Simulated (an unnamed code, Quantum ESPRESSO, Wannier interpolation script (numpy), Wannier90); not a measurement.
# free-standing square Ti monolayer, spacing 3.069 A in the unnamed code and in Quantum ESPRESSO with Wannier90, part 2 of 2

Aim: run one cell of free-standing square Ti monolayer, spacing 3.069 A through two programs and see how far the Hall conductivities agree.

unnamed code, and Quantum ESPRESSO with Wannier90; PBEsol, plane waves, spinors with spin–orbit coupling; Wannier interpolation.

So far. Step 4 (Berry-phase sums): On the meshes from coarse to fine the spin Hall component z:xy at 300 K reads -0.031, -0.033 and -0.033 (hbar/e) e²/h. The value is small. Step 5 (The state with spin–orbit coupling, Quantum ESPRESSO): The run ends ferromagnetic, in the typed pattern.

## 7. The interface to Wannier90

Level of this step: PBEsol plane-wave DFT on spinors with spin-orbit coupling, PseudoDojo norm-conserving fully relativistic potentials; Wannier functions (Quantum ESPRESSO).

Overlaps between neighbouring points give spreads and the position operator; the spin matrices serve the spin current.

Input file pw2wan.in:

```
&inputpp
  outdir = './tmp', prefix = 'w', seedname = 'w'
  write_mmn = .true., write_amn = .true., write_spn = .true., spn_formatted = .true.
/
```

Started as:

```sh
$ OMP_NUM_THREADS=1 mpirun -n 2 pw2wannier90.x -in pw2wan.in > pw2wannier90.out
```

The program printed:

```text
[excerpt: banner, timings and solver notes left out]
[banner, memory and clock lines left out]
     Reading nscf_save data
     ./tmp/w.save/
     IMPORTANT: XC functional enforced from input :
     Exchange-correlation= PBESOL
                           (   1   4  10   8   0   0   0)
     Any further DFT definition will be discarded
     Please, verify this is what you really want
     Reading collected, re-writing distributed wavefunctions
      Spin CASE ( non-collinear )
  Wannier mode is: standalone
  -----------------
  *** Reading nnkp
  -----------------
[...]
0.000000    0.000000    2.280873  1  1  1    1.000000
[... cut ...]
  *** Compute  A projections
  Number of local k points =       25
  AMN calculated
  ---------------
  *** Compute  M
  ---------------
  Number of local k points =       25
  MMN calculated
  ------------------
  *** Compute  Spin
  ------------------
  Number of local k points =       25
  SPIN calculated
  *** Orbital terms are not computed
  *** SHC terms are not computed
  ----------------
  *** Write bands
  ----------------
  *** Plot info is not printed
  *** Parity info is not printed
  ------------
  *** Stop pp
  ------------
     Internal routines:
     Internal routines:
```

## 8. Wannier90

The subspace is chosen for smoothness across the zone with the frozen states kept; with no localisation steps the functions are the projections of the trial orbitals on that subspace.

Input file w.win:

```
num_wann = 18
num_bands = 81
exclude_bands = 1-8
dis_win_max = 22.72
dis_froz_max = 1.51
dis_num_iter = 100
dis_conv_tol = 1e-7
dis_mix_ratio = 0.8
num_iter = 0
conv_tol = 1e-6
conv_window = 4
num_print_cycles = 50
guiding_centres = true
spinors = true
spn_formatted = true
write_u_matrices = true
begin projections
f=0.000000,0.000000,0.500000:s;p;d
end projections
begin unit_cell_cart
ang
 3.06900000 0.00000000 0.00000000
 0.00000000 3.06900000 0.00000000
 0.00000000 0.00000000 14.00000000
end unit_cell_cart
begin atoms_frac
Ti 0.00000000 0.00000000 0.50000000
end atoms_frac
mp_grid = 5 5 1
begin kpoints
 0.0000000000 0.0000000000 0.0000000000
 0.0000000000 0.2000000000 0.0000000000
 0.0000000000 0.4000000000 0.0000000000
 ... (the rest of the uniform mesh)
end kpoints
```

Started as:

```sh
$ OMP_NUM_THREADS=1 mpirun -n 2 wannier90.x w > wannier90.out
```

The program printed:

```text
[excerpt: banners, tables of k-points and intermediate centres left out]
                                    SYSTEM
                                    ------
                              Lattice Vectors (Ang)
                    a_1     3.069000   0.000000   0.000000
                    a_2     0.000000   3.069000   0.000000
                    a_3     0.000000   0.000000  14.000000
                   Unit Cell Volume:     131.86265  (Ang^3)
                        Reciprocal-Space Vectors (Ang^-1)
                    b_1     2.047307   0.000000   0.000000
[...]
 All done: wannier90 exiting
```

This step gave:

```
gauge-invariant spread : 21.14 Å²
diagonal spread        : 1.95e-5 Å²
off-diagonal spread    : 13.10 Å²
total spread           : 34.24 Å²
```

Interpolated by postw90 (geninterp) along a path through the zone, the model misses the run's bands near the Fermi energy by 22 meV r.m.s. (176 meV at most).

## 9. Berry-phase sums

The same sums are made on Wannier90's model.

A script takes Wannier90's subspace and gauge as they are, with no iterations of its own, and reads the exact spin matrices. Pairs of states closer than 0.02 eV are damped in the spin and orbital sums (the key broadening serves the optics alone). Meshes are rounded to multiples of the Wannier mesh, and the results are averaged over the point group, which imposes its zeros and equalities. The key l_leaves_out drops the listed p shells from the orbital operator. The cell holds 14.0 Å along the normal, vacuum included. Logs give S/cm of that cell; tables and results give the sheet's conductance, and components with a current or field along the normal have no meaning. The axis is that of the majority spin, which the programs print as a positive magnetization.

Input file berry.in:

```
seed = w
model = wannier90
reduce_mesh = true
fermi_energy = -1.48604
temperature = 300
threads = 2
electrons = 4
moments = -0.000 -0.000 1.690
meshes = 55 55 1  115 115 1  170 170 1
outer_window = -5.61 22.72
frozen_window = -5.61 1.51
l_leaves_out = 2  # p shells of the metals
broadening = 0.05
plane = -0.5 -0.5 -0.0  1 0 0  0 1 0
plane_points = 61
node_window = 0.2
node_mesh = 14
```

Started as:

```sh
$ python berry.py berry.in
```

The program printed:

```text
Wannier interpolation of Berry-phase quantities

 bands 81, functions 18, k-points 25 (5 5 1), neighbours 6
 states in the outer window: 75 to 79; frozen: 10 to 14
 subspace: Omega_I = 21.1419 A^2 [...]; least singular value of the projections 1.86e-01; [...]; share on the trial orbitals 0.9670
 total spread 34.2431 A^2
   n      centre (A)                     spread (A^2)
   1    0.0000    0.0000    7.0000     2.5936
   2    0.0000    0.0000    7.0000     2.6548
   3    0.0000    0.0000    7.0000     3.7676
   4    0.0000    0.0000    7.0000     3.6564
   5    0.0000    0.0000    7.0000     2.8574
   6    0.0000    0.0000    7.0000     2.9269
[...]
sums are averaged over 16 operations of the point group (8 with time reversal)
 Fermi level of the model for 4 electrons at 300 K: -1.5079 eV (-22 meV from the typed one)
 model ready after 1 s

 anomalous Hall conductivity at the Fermi level (S/cm)
   mesh            T = 0: yz          zx          xy    |  T: yz          zx          xy       seconds   points summed
   55   55    1          0.0         0.0        10.5  |         0.0         0.0        10.8       0.8      3025
  115  115    1          0.0         0.0        10.6  |         0.0         0.0        10.8       0.5      1950
  170  170    1          0.0         0.0        10.6  |         0.0         0.0        10.7       1.0      4275
 mesh 55 55 1: spin Hall z:xy x:yz y:zx      -9.1      -0.5      -0.6; orbital     802.7    -146.8     100.0; Nernst   0.000   0.000   0.013
 mesh 115 115 1: spin Hall z:xy x:yz y:zx      -9.1      -0.5      -0.6; orbital     802.8    -146.4     100.0; Nernst   0.000   0.000   0.013
 mesh 170 170 1: spin Hall z:xy x:yz y:zx      -9.1      -0.5      -0.6; orbital     802.8    -146.5     100.0; Nernst   0.000   0.000   0.015
 largest part removed by the averaging on the shifted mesh 55 55 1 (noise of model and mesh): ahc 0, shc 0, ohc 0

 at the Fermi level, T = 300 K: states below 4.000, density of states 2.440 /eV a cell
 anomalous Nernst conductivity yz zx xy (A/(m K)):     0.000     0.000     0.015
 plasma energies xx yy zz (eV):    2.764    2.764    0.000
 spin moment of the model (muB):    0.000    0.000    2.324
 orbital moment about the atoms (muB):   0.0000   0.0000  -0.0337
 spin Hall conductivity ((hbar/e) S/cm); rows current, columns field
   x         0.0        0.0        0.0
             0.0        0.0       -0.5
             0.0        0.6        0.0
   y         0.0        0.0        0.5
             0.0        0.0        0.0
            -0.6        0.0        0.0
   z         0.0       -9.1        0.0
             9.1        0.0        0.0
             0.0        0.0        0.0
 orbital (atom-centred) Hall conductivity ((hbar/e) S/cm); rows current, columns field
   x         0.0        0.0        0.0
             0.0        0.0     -146.5
             0.0     -100.0        0.0
   y         0.0        0.0      146.5
             0.0        0.0        0.0
           100.0        0.0        0.0
   z         0.0      802.8        0.0
          -802.8        0.0        0.0
             0.0        0.0        0.0
[...]
curvature map on 61 x 61 points: largest |Omega| x y z (A^2)        0.0        0.0        0.4

 touching points of neighbouring bands within 0.2 eV: 13 found (0 s; the search isn't exhaustive)
    k (fractional)              lower band  E-EF (eV)  Chern number
  -0.0583   0.4552   0.0000        3       0.059 line or unresolved
   0.4552  -0.0583   0.0000        3       0.059 line or unresolved
   0.0817  -0.4127   0.0000        3      -0.147 line or unresolved
  -0.4126   0.0818   0.0000        3      -0.147 line or unresolved
   0.3016  -0.2682   0.0000        4       0.052 line or unresolved
  -0.2682   0.3016   0.0000        4       0.052 line or unresolved
  -0.4957  -0.2664   0.0000        3       0.025 line or unresolved
  -0.2664  -0.4957   0.0000        3       0.025 line or unresolved
  -0.4786   0.2658   0.0000        3       0.022 line or unresolved
   0.2658  -0.4786   0.0000        3       0.022 line or unresolved
  -0.2933  -0.2730   0.0000        4       0.048 line or unresolved
   0.4706   0.0571   0.0000        3       0.118 line or unresolved
   0.0571   0.4706   0.0000        3       0.117 line or unresolved

 done after 3 s
```

Elapsed: 3.8 s, on 2 threads; peak memory 0.14 GiB; 6 s of CPU time.

Counting electrons on the dense mesh moves the Fermi energy by -22 meV from the typed one; the mesh and smearing of the self-consistent run and the miss of the model all enter. All sums of the script use the moved value.

The model follows the run's bands within 1.5 eV of the Fermi energy to 22 meV r.m.s. and 176 meV at worst, inside the 50 and 400 meV that were set as limits.

On the meshes from coarse to fine the Hall conductance at 300 K reads 0.039, 0.039 and 0.039 e²/h. The value is small.

On the meshes from coarse to fine the spin Hall component z:xy at 300 K reads -0.033, -0.033 and -0.033 (hbar/e) e²/h. The value is small.

## 10. The two chains compared

Potentials: norm-conserving in the unnamed code, norm-conserving in Quantum ESPRESSO (the same PseudoDojo files). Cutoffs 910 and 966 eV, self-consistent meshes 7×7×1 and 7×7×1, smearing 0.05 and 0.05 eV.

```
                                              quantity  unnamed  Quantum ESPRESSO
                          Hall conductivity, xy (e²/h)    0.052             0.039
                spin Hall conductivity ((hbar/e) e²/h)   -0.033            -0.033
miss along the path near the Fermi energy, r.m.s. (eV)  0.02137            0.0216
```

The runs together. The anomalous Hall conductivity by shift of the Fermi energy, zero at the neutral filling:

```
shift of the Fermi energy (eV)  unnamed (e²/h)  Quantum ESPRESSO (e²/h)
                         -1.50          0.001                    0.003
                         -1.35          0.004                    0.005
                         -1.20          0.008                    0.009
                         -1.05          0.016                    0.016
                         -0.95          0.018                    0.022
                         -0.80          0.019                     0.02
                         -0.65          0.256                    0.177
                         -0.50          0.366                    0.362
                         -0.35          0.215                    0.194
                         -0.20          0.092                    0.081
                         -0.05          0.055                    0.043
                          0.00          0.052                    0.039
                          0.05          0.042                    0.036
                          0.20          0.068                   -0.046
                          0.35         -0.124                   -0.091
                          0.50         -0.253                   -0.279
                          0.65         -0.052                    -0.22
                          0.80           0.02                   -0.099
                          0.95         -0.035                   -0.068
                          1.05         -0.068                   -0.089
                          1.20         -0.205                   -0.219
                          1.35         -0.472                   -0.476
                          1.50         -0.174                   -0.201
```

## 11. What came out

* Hall conductivity, xy, the unnamed code: 0.052 e²/h
* Hall conductivity, xy, Quantum ESPRESSO: 0.039 e²/h
* spin Hall conductivity, the unnamed code: -0.033 (hbar/e) e²/h
* spin Hall conductivity, Quantum ESPRESSO: -0.033 (hbar/e) e²/h

The Hall conductivities, 0.052 and 0.039, differ by 25 % of the larger, which lies inside the last mesh step of the sums (0.023), so no difference between the programs is shown. At the Fermi energy the spin Hall values are small in both programs, -0.033 and -0.033. In doubt for the unnamed code: the Hall value (not converged in the mesh) and the spin Hall value (on the coarsest mesh the averaging over the point group removed a part that isn't small against it). A shift of the Fermi energy by ±0.1 eV moves the largest component of the unnamed-code model between 0.042 and 0.061 e²/h. Over the scan the two curves (xy) lie furthest apart at a shift of -0.60 eV (0.647 against 0.416), which is 31 % of the larger curve's peak. Both models are summed by one script on like meshes, so this tests the states and the Wannier functions, not the sum. The spin operators differ too: projected for the unnamed code, exact for Quantum ESPRESSO. The self-consistent runs give net moments of 2.32 and 2.32 μB a cell. In the results only the spin Hall component with the spin along the moments is given; where spin–orbit splittings are small, it also hangs on the damping of close pairs (0.02 eV here). Only the intrinsic part is computed; wherever there are carriers, scattering adds side-jump and skew parts of either sign. The typed magnetic state was kept; it was not shown to be the lowest, and a real sample may order otherwise. The atoms were not relaxed.

[Logs and program files are shortened in this print: banners, set-up blocks, solver, clock and traceback lines can be left out without a mark of their own.]

[Logs are printed without paths, hosts, clocks, repeated set-up lines and the standing remarks that a program may print on its own settings, such as how far it seeks lower states.]

[Hosts, paths, dates, database ids (printed as entryN), source tags and the programs' standing remarks are cut or masked in the printed files.]

[Where a cell is said to come from a database of computed structures, the database is the Materials Project.]

[Lattice constants of own cells that a recipe calls measured were typed without a cited source.]

[This study's Quantum ESPRESSO runs used version 7.5.]
